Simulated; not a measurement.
**CuAgMo in the AlB2 type: electron–phonon coupling and resistivity**

How good a conductor is CuAgMo in the AlB2 type when only phonons scatter, and how much computing does the answer need?

Main program and level: unnamed code; DFT PBEsol, scalar-relativistic, plane waves, PAW; PAW set soft_1.

The structure was built from a prototype and need not be the compound's stable phase.

**1. The structure**

Symmetry: P-6m2, No. 187, hexagonal system. Conventional cell: a = 3.658 Å, b = 3.658 Å, c = 3.840 Å, α = 90.00°, β = 90.00°, γ = 120.00°. Mo has 6 Ag at 2.85 Å and 6 Cu at 2.85 Å nearest. Nearest to Cu lie 3 Ag at 2.11 Å and 6 Mo at 2.85 Å. Nearest to Ag lie 3 Cu at 2.11 Å and 6 Mo at 2.85 Å. Farther neighbours are not listed.

As a file:

```cif
data_structure
_symmetry_space_group_name_H-M 'P 1'
_symmetry_Int_Tables_number 1
_cell_length_a 3.6576
_cell_length_b 3.6576
_cell_length_c 3.8405
_cell_angle_alpha 90.000
_cell_angle_beta 90.000
_cell_angle_gamma 120.000
_cell_volume 44.49
loop_
_atom_site_label
_atom_site_type_symbol
_atom_site_fract_x
_atom_site_fract_y
_atom_site_fract_z
_atom_site_occupancy
Mo1 Mo 0.00000 0.00000 0.00000 1
Cu2 Cu 0.33333 0.66667 0.50000 1
Ag3 Ag 0.66667 0.33333 0.50000 1
```

**2. Rough relaxation**

The start is far from rest, so a relaxation with loose thresholds does the first part.

input.yaml

```yaml
crystal:
  lattice:
    - [3.65758, 0.0, 0.0]
    - [-1.82879, 3.16755, 0.0]
    - [0.0, 0.0, 3.84046]
  atoms:
    - { symbol: Mo, position: [0.0, 0.0, 0.0] }
    - { symbol: Cu, position: [0.33333333, 0.66666667, 0.5] }
    - { symbol: Ag, position: [0.66666667, 0.33333333, 0.5] }
kpoints:
  mp_grid: { grid: [6, 6, 6] }
hamiltonian:
  xc: pbesol
  pseudopotentials: { kind: paw, paw: { folder: soft_1 }, xc_functional: pbe }
scf:
  occupations: { method: gaussian, width: 0.1 }
output:
  forces: true
  stress: true
  eigenvalues: true
relax:
  adjacent_minimum: "off"
  f_tol: 0.05
  max_steps: 80
  cell: { stress_tol: 0.5 }
```

Command:

```
$ dft run input.yaml --threads 4 --pin off --max-ram 12288MiB --backend cpu --events-out ev --progress --plain --runs-dir out
```

Numbers of over 12 decimals in the logs are rounded to 6 here.

Output:

```text
The last accepted step is kept in <dir> (removed where the run ends without a failure and the disk answers)
Engine: dft, x86_64-unknown-linux-gnu
Pseudopotentials: kind: paw
Pseudopotential: Mo, paw, valence charge 14, recommended cutoff 420 eV (normal), soft_1/Mo.paw
Pseudopotential: Cu, paw, valence charge 19, recommended cutoff 420 eV (normal), soft_1/Cu.paw
Pseudopotential: Ag, paw, valence charge 19, recommended cutoff 420 eV (normal), soft_1/Ag.paw
Functional definition: PBEsol
  exchange = pbesol_x
  correlation = pbesol_c
Crystal: 3 atoms, lattice volume = 44.494 Å³
Basis set: ecut = 420 eV, 877 PW (Γ), exchange–correlation on 50×50×54 points (8 copies of the dense FFT grid, shifted against one another)
Bands: 32, of which v1, the nominal top of the filled ones, is band 26 counted from 1 (25 counted from 0)
Symmetry: 12 space group operations
Space group: P-6m2 (ITA 187), of the structure as read, at distance tolerance 3.5e-5 Å
k-points: 28 of 216 (time reversal used)
Non-local potential: Mo, projectors of the file, l = 0: 3, l = 1: 2, l = 2: 2, l = 3: 1
Non-local potential: Cu, projectors of the file, l = 0: 3, l = 1: 2, l = 2: 3, l = 3: 1
Non-local potential: Ag, projectors of the file, l = 0: 3, l = 1: 2, l = 2: 2, l = 3: 1
PAW form: soft (Blöchl's): semilocal exchange-correlation on the pseudo side does not see the compensation charge
PAW frozen core: Mo, regenerated for the run's functional, and the local potential with it (the file was generated under x = pbe(κ = 0.804, μ = 0.219515), c = pbe(β = 0.066725))
PAW frozen core: Cu, regenerated for the run's functional, and the local potential with it (the file was generated under x = pbe(κ = 0.804, μ = 0.219515), c = pbe(β = 0.066725))
PAW frozen core: Ag, regenerated for the run's functional, and the local potential with it (the file was generated under x = pbe(κ = 0.804, μ = 0.219515), c = pbe(β = 0.066725))
PAW one-centre angular grid: Mo, 590 points (default); XC on 64 Gauss nodes
PAW one-centre angular grid: Cu, 590 points (default); XC on 64 Gauss nodes
PAW one-centre angular grid: Ag, 590 points (default); XC on 64 Gauss nodes
Initial density: superposition of atomic densities (chi_scale 0.1, normalization cell, long waves kept (reshape's long-wave potential 0.00 eV rms))
Initial wavefunctions: pseudopotential atomic-orbital guess
Functional: x = pbesol(κ = 0.804, μ = 0.123457), c = pbesol(β = 0.046)
SCF iter   1: F=—  HF=-19005.558158 eV  |F-HF|=—  |Δ(HF+E_count)|=         —  Δρ=1.30e-1  dr2=8.45e0  ethr=3.10e-3  ⟨swp⟩=5.0  Hψ=3033  notcnv=0
preconditioner: auto → Kerker (q_TF=auto, 2.800 Å⁻¹)  [metal: Δε(μ)=0.050 eV  Ē_g=8.065 eV  σ=0.100 eV  W_gap=0.27  n_scr=20 (ndim 8)  ℏωp=29.5 eV  f_vac=0.000  D(μ)=2.80/eV (n_scr^D=22)]
SCF iter   2: F=—  HF=-19003.921213 eV  |F-HF|=—  |Δ(HF+E_count)|=    1.64e0  Δρ=6.24e-2  dr2=2.62e0  ethr=3.10e-3  ⟨swp⟩=2.1  Hψ=1674  notcnv=0  defer=37
SCF iter   3: F=—  HF=-19003.368229 eV  |F-HF|=—  |Δ(HF+E_count)|=   5.53e-1  Δρ=4.52e-2  dr2=5.73e-1  ethr=3.10e-3  ⟨swp⟩=2.6  Hψ=1470  notcnv=0  defer=37
SCF iter   4: F=—  HF=-19003.257156 eV  |F-HF|=—  |Δ(HF+E_count)|=   1.11e-1  Δρ=7.96e-3  dr2=1.45e-2  ethr=1.10e-3  ⟨swp⟩=2.1  Hψ=1476  notcnv=0  defer=35
SCF iter   5: F=—  HF=-19003.261412 eV  |F-HF|=—  |Δ(HF+E_count)|=   4.26e-3  Δρ=2.84e-3  dr2=3.50e-3  ethr=2.78e-5  ⟨swp⟩=2.1  Hψ=1413  notcnv=0  defer=35
SCF iter   6: F=—  HF=-19003.260699 eV  |F-HF|=—  |Δ(HF+E_count)|=   7.13e-4  Δρ=1.26e-3  dr2=5.75e-4  ethr=6.74e-6  ⟨swp⟩=2.9  Hψ=1592  notcnv=0  defer=35
SCF iter   7: F=—  HF=-19003.260697 eV  |F-HF|=—  |Δ(HF+E_count)|=   2.17e-6  Δρ=3.04e-4  dr2=3.69e-5  ethr=1.11e-6  ⟨swp⟩=2.0  Hψ=1213  notcnv=0  defer=35
SCF iter   8: F=—  HF=-19003.260707 eV  |F-HF|=—  |Δ(HF+E_count)|=   9.73e-6  Δρ=2.54e-4  dr2=2.52e-5  ethr=7.09e-8  ⟨swp⟩=2.0  Hψ=1591  notcnv=0  defer=35
SCF iter   9: F=—  HF=-19003.260705 eV  |F-HF|=—  |Δ(HF+E_count)|=   1.55e-6  Δρ=5.03e-5  dr2=1.36e-6  ethr=4.84e-8  ⟨swp⟩=2.1  Hψ=1170  notcnv=0  defer=35
SCF iter  10: F=-19003.260705 eV  HF=-19003.260705 eV  |F-HF|=7.67e-8  |Δ(HF+E_count)|=   4.32e-7  Δρ=1.12e-5  dr2=6.82e-8  ethr=1.92e-10  ⟨swp⟩=8.5  Hψ=4029  notcnv=0
SCF 1 converged in 10 iterations: F = -19003.260705 eV  dr2 = 6.82e-8
  greatest PAW one-centre occupation: 1.001 electrons in one spin orbital (limit 2), on the Ag atom at site 2 (counted from 0), in its partial waves of l = 0
relax step   1: F+E_penalty+E_count = -19003.26070492 eV  Δ(F+E_penalty+E_count) = +0.000e0 eV  max|allowed force component| = 2.637e-16 eV/Å  Δτ_max = 0.0000 Å  P = +27.904 GPa  Ω = 44.494 Å³  (10 SCF iters, dr2 threshold 1.00e-7 eV, accepted)
Crystal: 3 atoms, lattice volume = 47.470 Å³
Basis set: ecut = 420 eV, 901 PW (Γ), exchange–correlation on 50×50×54 points (8 copies of the dense FFT grid, shifted against one another)
Initial density: handed on by an earlier stage of this run
Initial wavefunctions: those handed on with the density
iter 1 solved again at ethr=4.17e-5 eV; its pass at ethr=3.10e-3 eV (dr2=2.17e-2 eV) is discarded
SCF iter   1: F=—  HF=-19004.340536 eV  |F-HF|=—  |Δ(HF+E_count)|=         —  Δρ=6.92e-3  dr2=2.20e-2  ethr=4.17e-5  ⟨swp⟩=1.0  Hψ=4738  notcnv=0
preconditioner: auto → Kerker (q_TF=auto, 2.770 Å⁻¹)  [metal: Δε(μ)=0.081 eV  Ē_g=7.380 eV  σ=0.100 eV  W_gap=0.41  n_scr=20 (ndim 8)  ℏωp=28.5 eV  f_vac=0.000  D(μ)=3.77/eV (n_scr^D=46)]
SCF iter   2: F=—  HF=-19004.339567 eV  |F-HF|=—  |Δ(HF+E_count)|=   9.68e-4  Δρ=4.26e-3  dr2=9.34e-3  ethr=4.17e-5  ⟨swp⟩=1.0  Hψ=896  notcnv=0
SCF iter   3: F=—  HF=-19004.338705 eV  |F-HF|=—  |Δ(HF+E_count)|=   8.63e-4  Δρ=2.71e-3  dr2=2.89e-3  ethr=1.80e-5  ⟨swp⟩=2.0  Hψ=1210  notcnv=0
SCF iter   4: F=—  HF=-19004.338250 eV  |F-HF|=—  |Δ(HF+E_count)|=   4.55e-4  Δρ=5.78e-4  dr2=1.03e-4  ethr=5.55e-6  ⟨swp⟩=2.0  Hψ=1051  notcnv=0
SCF iter   5: F=—  HF=-19004.338302 eV  |F-HF|=—  |Δ(HF+E_count)|=   5.19e-5  Δρ=2.11e-4  dr2=2.94e-5  ethr=1.99e-7  ⟨swp⟩=2.0  Hψ=1616  notcnv=0
SCF iter   6: F=—  HF=-19004.338300 eV  |F-HF|=—  |Δ(HF+E_count)|=   2.56e-6  Δρ=1.37e-4  dr2=9.95e-6  ethr=5.66e-8  ⟨swp⟩=2.0  Hψ=1431  notcnv=0
SCF iter   7: F=—  HF=-19004.338298 eV  |F-HF|=—  |Δ(HF+E_count)|=   1.70e-6  Δρ=3.11e-5  dr2=6.73e-7  ethr=1.91e-8  ⟨swp⟩=2.0  Hψ=1406  notcnv=0
SCF iter   8: F=-19004.338298 eV  HF=-19004.338298 eV  |F-HF|=2.76e-8  |Δ(HF+E_count)|=   2.01e-7  Δρ=1.02e-5  dr2=5.49e-8  ethr=5.77e-10  ⟨swp⟩=4.5  Hψ=2986  notcnv=0
SCF 2 converged in 8 iterations: F = -19004.338298 eV  dr2 = 5.49e-8
[...]
[... from here on, the SCF cycles and remarks between the steps are left out ...]
relax step   4: F+E_penalty+E_count = -19005.43929236 eV  Δ(F+E_penalty+E_count) = -5.085e-1 eV  max|allowed force component| = 2.328e-16 eV/Å  Δτ_max = 0.0000 Å  P = +0.464 GPa  Ω = 46.355 Å³  energy of the carried Pulay correction = -1.931e-3 eV  (7 SCF iters, dr2 threshold 3.00e-7 eV, accepted)
relax step   5: F+E_penalty+E_count = -19005.92316338 eV  Δ(F+E_penalty+E_count) = -4.839e-1 eV  max|allowed force component| = 5.860e-17 eV/Å  Δτ_max = 0.0000 Å  P = +0.213 GPa  Ω = 45.196 Å³  energy of the carried Pulay correction = -1.392e-3 eV  (8 SCF iters, dr2 threshold 3.00e-7 eV, accepted)
relax step   6: F+E_penalty+E_count = -19006.39425061 eV  Δ(F+E_penalty+E_count) = -4.711e-1 eV  max|allowed force component| = 8.327e-17 eV/Å  Δτ_max = 0.0000 Å  P = +1.483 GPa  Ω = 43.823 Å³  energy of the carried Pulay correction = -6.820e-4 eV  (8 SCF iters, dr2 threshold 3.00e-7 eV, accepted)
relax step   7: F+E_penalty+E_count = -19006.81126995 eV  Δ(F+E_penalty+E_count) = -4.170e-1 eV  max|allowed force component| = 3.701e-17 eV/Å  Δτ_max = 0.0000 Å  P = +3.305 GPa  Ω = 42.489 Å³  energy of the carried Pulay correction = +2.471e-5 eV  (6 SCF iters, dr2 threshold 3.00e-7 eV, accepted)
relax step   8: F+E_penalty+E_count = -19007.13881212 eV  Δ(F+E_penalty+E_count) = -3.275e-1 eV  max|allowed force component| = 1.388e-17 eV/Å  Δτ_max = 0.0000 Å  P = +1.088 GPa  Ω = 42.090 Å³  energy of the carried Pulay correction = +5.540e-5 eV  (6 SCF iters, dr2 threshold 3.00e-7 eV, accepted)
relax step   9: F+E_penalty+E_count = -19007.16458526 eV  Δ(F+E_penalty+E_count) = -2.577e-2 eV  max|allowed force component| = 3.045e-17 eV/Å  Δτ_max = 0.0000 Å  P = +0.262 GPa  Ω = 42.113 Å³  energy of the carried Pulay correction = -4.418e-5 eV  (6 SCF iters, dr2 threshold 3.00e-7 eV, accepted)
relax step  10: F+E_penalty+E_count = -19007.16467368 eV  Δ(F+E_penalty+E_count) = -8.842e-5 eV  max|allowed force component| = 1.475e-17 eV/Å  Δτ_max = 0.0000 Å  P = -0.070 GPa  Ω = 42.177 Å³  energy of the carried Pulay correction = -8.489e-5 eV  (6 SCF iters, dr2 threshold 3.00e-7 eV, accepted)
relax step  11: F+E_penalty+E_count = -19007.25606596 eV  Δ(F+E_penalty+E_count) = -9.139e-2 eV  max|allowed force component| = 1.667e-17 eV/Å  Δτ_max = 0.0000 Å  P = +3.350 GPa  Ω = 42.177 Å³  stress off target by 5.04e0 GPa  SCF on the basis re-selected at this cell (its energy is not comparable with the rows above)  (6 SCF iters)
relax step  12: F+E_penalty+E_count = -19007.27086947 eV  Δ(F+E_penalty+E_count) = -1.480e-2 eV  max|allowed force component| = 3.113e-17 eV/Å  Δτ_max = 0.0000 Å  P = +0.499 GPa  Ω = 42.832 Å³  energy of the carried Pulay correction = -3.302e-4 eV  (6 SCF iters, dr2 threshold 3.00e-7 eV, accepted)
relax step  13: F+E_penalty+E_count = -19007.27138171 eV  Δ(F+E_penalty+E_count) = -5.122e-4 eV  max|allowed force component| = 2.082e-17 eV/Å  Δτ_max = 0.0000 Å  P = +0.027 GPa  Ω = 42.956 Å³  energy of the carried Pulay correction = -3.920e-4 eV  (6 SCF iters, dr2 threshold 3.00e-7 eV, accepted)
iter 1 solved again at ethr=3.46e-8 eV; its pass at ethr=3.10e-3 eV (dr2=1.80e-5 eV) is discarded
SCF iter   1: F=—  HF=-19007.271708 eV  |F-HF|=—  |Δ(HF+E_count)|=         —  Δρ=5.76e-4  dr2=3.06e-6  ethr=3.46e-8  ⟨swp⟩=3.0  Hψ=5559  notcnv=0
preconditioner: auto → none  [metal: Δε(μ)=0.048 eV  Ē_g=8.135 eV  σ=0.100 eV  W_gap=0.26  n_scr=8 (ndim 8)  ℏωp=30.0 eV  f_vac=0.000  D(μ)=2.45/eV (n_scr^D=26)]
SCF iter   2: F=—  HF=-19007.271730 eV  |F-HF|=—  |Δ(HF+E_count)|=   2.14e-5  Δρ=2.88e-4  dr2=8.14e-7  ethr=5.88e-9  ⟨swp⟩=1.0  Hψ=896  notcnv=0
SCF iter   3: F=—  HF=-19007.271739 eV  |F-HF|=—  |Δ(HF+E_count)|=   9.87e-6  Δρ=2.31e-5  dr2=9.41e-8  ethr=1.57e-9  ⟨swp⟩=1.1  Hψ=899  notcnv=0
iter 4 did not close the SCF: its close was put off for the readings that it lacked (scf_convergence_deferred on its scf_iter line)
SCF iter   4: F=-19007.271739 eV  HF=-19007.271739 eV  |F-HF|=1.67e-10  |Δ(HF+E_count)|=   7.38e-9  Δρ=1.49e-6  dr2=1.21e-10  ethr=1.81e-10  ⟨swp⟩=2.0  Hψ=1407  notcnv=0
iter 5 did not close the SCF: its close was put off for the readings that it lacked (scf_convergence_deferred on its scf_iter line)
SCF iter   5: F=-19007.271739 eV  HF=-19007.271739 eV  |F-HF|=7.28e-12  |Δ(HF+E_count)|=  2.11e-10  Δρ=2.83e-7  dr2=9.21e-12  ethr=1.00e-12  ⟨swp⟩=2.0  Hψ=1282  notcnv=0
SCF iter   6: F=-19007.271739 eV  HF=-19007.271739 eV  |F-HF|=0.00e0  |Δ(HF+E_count)|=    0.00e0  Δρ=6.51e-8  dr2=4.57e-13  ethr=1.00e-12  ⟨swp⟩=1.1  Hψ=1907  notcnv=0
SCF 14 converged in 6 iterations: F = -19007.271739 eV  dr2 = 4.57e-13
relax step  14: F+E_penalty+E_count = -19007.27173943 eV  Δ(F+E_penalty+E_count) = -3.577e-4 eV  max|allowed force component| = 1.841e-17 eV/Å  Δτ_max = 0.0000 Å  P = +0.021 GPa  Ω = 42.956 Å³  stress off target by 4.45e-2 GPa  SCF on the basis re-selected at this cell (its energy is not comparable with the rows above)  (6 SCF iters)
basis re-selected at this cell: Δ(F+E_penalty+E_count) = -3.577e-4 eV, ΔP = -0.006 GPa vs the last step (what re-selecting the basis moved, of the pressure what is left beyond the Pulay correction that the steps carried, after the strain that the cell walked since its last selection, with what the two solves' SCF thresholds leave and, on support functions, any second-order correction that the steps lacked; it is no m [...]
SCF converged after 6 iterations
Free energy (F): -19007.271739 eV
Harris-Foulkes:  -19007.271739 eV  (|F-HF|=0.00e0)
Internal energy: -19007.259506 eV  (E = F + TS)
E sigma→0 (E₀):  -19007.265623 eV
Entropy (-TS):   -0.012234 eV (-4.078 meV/atom)
Fermi energy:    19.331671 eV
--- Per-component energies (eV) ---
  E_band       = -611.788669
  E_kinetic    = 1151.225888
  E_local      = -7568.407502  (includes V_loc(G=0)·N_el)
  E_nonlocal   = 1073.449988
  E_hartree    = 3317.519067
  E_xc         = -402.891286
  E_vxc        = -510.429035  (∫ρ·V_xc dr)
  E_paw        = -8816.472918  (= ΣΔE_a)
  E_vpaw       = -1392.667433  (= ΣTr[D̂ρ^β])
  E_aug_tail   = 0.001265  (compensation charges beyond the density's cutoff)
  E_ewald      = -7762.422250
  E_core_change = 0.738243  (= ΣΔE_core)
  E_smearing   = -0.012234  (= −TS)
  E_closure    = -0.000000  (closes the sum)
  Σ components = -19007.271739   (vs F -19007.271739, Δ=0.00e0)
--- Forces (eV/Å), atoms counted from 1 ---
  atom   1  Mo     0.00000000    -0.00000000     0.00000000
  atom   2  Cu    -0.00000000     0.00000000     0.00000000
  atom   3  Ag     0.00000000    -0.00000000     0.00000000
  max |Σ_I F_I| component: 1.42e-17 eV/Å
--- Stress (GPa, compression-positive) ---
        0.044519       0.000000       0.000000
        0.000000       0.044519       0.000000
        0.000000       0.000000      -0.024793
  P = ⅓ Tr σ = 0.0214 GPa (0.214 kbar)
--- Band table (eV; the first three rows and the last of 28) ---
  k-point 0: bands = [... 22 lower, 16.7656, 16.7656, 16.8051, 16.8051, 21.6881, 21.6881, 23.6132, 24.5923, ... 2 higher]
  k-point 1: bands = [... 22 lower, 16.3872, 17.3132, 17.8750, 17.8750, 20.1981, 20.1981, 23.9076, 26.2888, ... 2 higher]
  k-point 2: bands = [... 22 lower, 16.6263, 18.7638, 18.7638, 19.4273, 19.4273, 20.1087, 24.7901, 25.5045, ... 2 higher]
  k-point 27: bands = [... 22 lower, 17.6997, 17.7695, 18.2235, 18.4403, 21.2997, 21.6893, 22.8845, 22.9916, ... 2 higher]
--- Relaxed structure (12 steps of the walk, 12 accepted, 2 SCFs on fresh bases) ---
  F+E_penalty+E_count = -19007.27173943 eV   max|allowed force component| = 1.841e-17 eV/Å   (the final SCF, on the basis selected at the relaxed cell)
  cell:  # Å, volume = 42.9565 Å³
    - [4.409943, 8.352950995730394e-17, 0.0]
    - [-2.204971, 3.819122, 0.0]
    - [0.0, 0.0, 2.550540]
  atoms:
    - { symbol: Mo, position: [0, 0, 0.0] }
    - { symbol: Cu, position: [0.333333, 0.666667, 0.500000] }
    - { symbol: Ag, position: [0.666667, 0.333333, 0.500000] }
```

The job ended after 6.3 s (4 threads of AMD EPYC 9B45 (Zen 5), shared host; peak memory 0.45 GiB).

Relaxation path:

| step | energy less that of the first step (eV) | largest force component (eV/Å) | pressure (GPa) | volume (Å³) |
| --- | --- | --- | --- | --- |
| 1 | 0.0000 | 0.0000 | 27.90 | 44.49 |
| 2 | -1.0776 | 0.0000 | 6.65 | 47.47 |
| 3 | -1.6701 | 0.0000 | 1.98 | 47.24 |
| 4 | -2.1786 | 0.0000 | 0.46 | 46.35 |
| 5 | -2.6625 | 0.0000 | 0.21 | 45.20 |
| 6 | -3.1335 | 0.0000 | 1.48 | 43.82 |
| 7 | -3.5506 | 0.0000 | 3.30 | 42.49 |
| 8 | -3.8781 | 0.0000 | 1.09 | 42.09 |
| 9 | -3.9039 | 0.0000 | 0.26 | 42.11 |
| 10 | -3.9040 | 0.0000 | -0.07 | 42.18 |
| 11* | -3.9954 | 0.0000 | 3.35 | 42.18 |
| 12 | -4.0102 | 0.0000 | 0.50 | 42.83 |
| 13 | -4.0107 | 0.0000 | 0.03 | 42.96 |
| 14* | -4.0110 | 0.0000 | 0.02 | 42.96 |

Relaxation steps marked * repeat the geometry before them on a plane-wave basis chosen anew for their cell, so energy and pressure can jump there.

Forces are held to the 12 operations that the run works with; a distortion that breaks them can't arise in this run.

| cell as run | before | after | change |
| --- | --- | --- | --- |
| a (Å) | 3.658 | 4.410 | +20.6 % |
| b (Å) | 3.658 | 4.410 | +20.6 % |
| c (Å) | 3.840 | 2.551 | -33.6 % |
| volume (Å³/atom) | 14.83 | 14.32 | -3.5 % |

The relaxed structure:

```xyz
3
Lattice="4.4099 0.0000 0.0000 -2.2050 3.8191 0.0000 0.0000 0.0000 2.5505" Properties=species:S:1:pos:R:3 pbc="T T T"
Mo    0.0000    0.0000    0.0000
Cu    0.0000    2.5461    1.2753
Ag    2.2050    1.2730    1.2753
```

This step gave:

```yaml
pressure: 0.02141 GPa
volume_per_atom: 14.32 Å³/atom
metallic_on_mesh: yes
gap_on_the_k_mesh: 0 eV
```

The largest force is now zero by symmetry and the largest stress component 0.045 GPa.

**3. Relaxation**

The structure is brought to rest under this functional.

input.yaml, the sections that differ from step 2:

```yaml
crystal:
  lattice:
    - [4.409942785, 0.0, 0.0]
    - [-2.2049713925, 3.8191224811, 0.0]
    - [0.0, 0.0, 2.5505399086]
  atoms:
    - { symbol: Mo, position: [0.0, 0.0, 0.0] }
    - { symbol: Cu, position: [0.3333333333, 0.6666666667, 0.5] }
    - { symbol: Ag, position: [0.6666666667, 0.3333333333, 0.5] }
kpoints:
  mp_grid: { grid: [9, 9, 12] }
relax:
  adjacent_minimum: "off"
  f_tol: 0.005
  max_steps: 80
  cell: { stress_tol: 0.05 }
# hamiltonian, scf, output: as in step 2
```

Output:

```text
[the first part of the log is left out]
  E_paw        = -8816.262496  (= ΣΔE_a)
  E_vpaw       = -1392.317199  (= ΣTr[D̂ρ^β])
  E_aug_tail   = 0.001327  (compensation charges beyond the density's cutoff)
  E_ewald      = -7757.008607
  E_core_change = 0.738243  (= ΣΔE_core)
  E_smearing   = -0.010345  (= −TS)
  E_closure    = -0.000000  (closes the sum)
  Σ components = -19007.221890   (vs F -19007.221890, Δ=0.00e0)
[...]
--- Stress (GPa, compression-positive) ---
        0.001288      -0.000000      -0.000000
       -0.000000       0.001288       0.000000
       -0.000000       0.000000      -0.006765
  P = ⅓ Tr σ = -0.0014 GPa (-0.014 kbar)
--- Band table (eV; the first three rows and the last of 84) ---
[...]
--- Relaxed structure (4 steps of the walk, 4 accepted, 1 SCFs on fresh bases) ---
[...]
cell:  # Å, volume = 43.0601 Å³
    - [4.387803, 0.0, 0.0]
    - [-2.193902, 3.799949, 0.0]
    - [0.0, 0.0, 2.582561]
  atoms:
    - { symbol: Mo, position: [0, 0, 0.0] }
    - { symbol: Cu, position: [0.333333, 0.666667, 0.500000] }
    - { symbol: Ag, position: [0.666667, 0.333333, 0.500000] }
```

Wall time 5.3 s (4 threads); peak memory 0.54 GiB; 20 s of CPU time.

The steps of the relaxation:

| step | energy less that of the first step (eV) | largest force component (eV/Å) | pressure (GPa) | volume (Å³) |
| --- | --- | --- | --- | --- |
| 1 | 0.0000 | 0.0000 | 0.98 | 42.96 |
| 2 | -0.0098 | 0.0000 | -0.41 | 43.15 |
| 3 | -0.0100 | 0.0000 | 0.19 | 43.02 |
| 4 | -0.0100 | 0.0000 | 0.00 | 43.06 |
| 5 | -0.0100 | 0.0000 | 0.00 | 43.06 |

The log counts 1 steps on a newly chosen plane-wave basis, not all of them marked here; energy and pressure can jump at such steps.

| conventional cell, symmetrised | before | after | change |
| --- | --- | --- | --- |
| a (Å) | 4.410 | 4.388 | -0.5 % |
| b (Å) | 4.410 | 4.388 | -0.5 % |
| c (Å) | 2.551 | 2.583 | +1.3 % |
| volume (Å³/atom) | 14.32 | 14.35 | +0.2 % |

The relaxed structure:

```cif
data_structure
_symmetry_space_group_name_H-M 'P 1'
_symmetry_Int_Tables_number 1
_cell_length_a 4.3878
_cell_length_b 4.3878
_cell_length_c 2.5826
_cell_angle_alpha 90.000
_cell_angle_beta 90.000
_cell_angle_gamma 120.000
_cell_volume 43.06
loop_
_atom_site_label
_atom_site_type_symbol
_atom_site_fract_x
_atom_site_fract_y
_atom_site_fract_z
_atom_site_occupancy
Mo1 Mo 0.00000 0.00000 0.00000 1
Cu2 Cu 0.33333 0.66667 0.50000 1
Ag3 Ag 0.66667 0.33333 0.50000 1
```

This step gave:

| Item | Value |
| --- | --- |
| pressure | -0.001397 GPa |
| volume per atom | 14.35 Å³/atom |

The largest force is now zero by symmetry and the largest stress component 0.0068 GPa.

(Part 1 of 5 ends here.)

[Logs are printed without paths, hosts, clocks, repeated set-up lines and the standing remarks that a program may print on its own settings, such as how far it seeks lower states.]

[Hosts, paths, dates, database ids (printed as entryN), source tags and the programs' standing remarks are cut or masked in the printed files.]
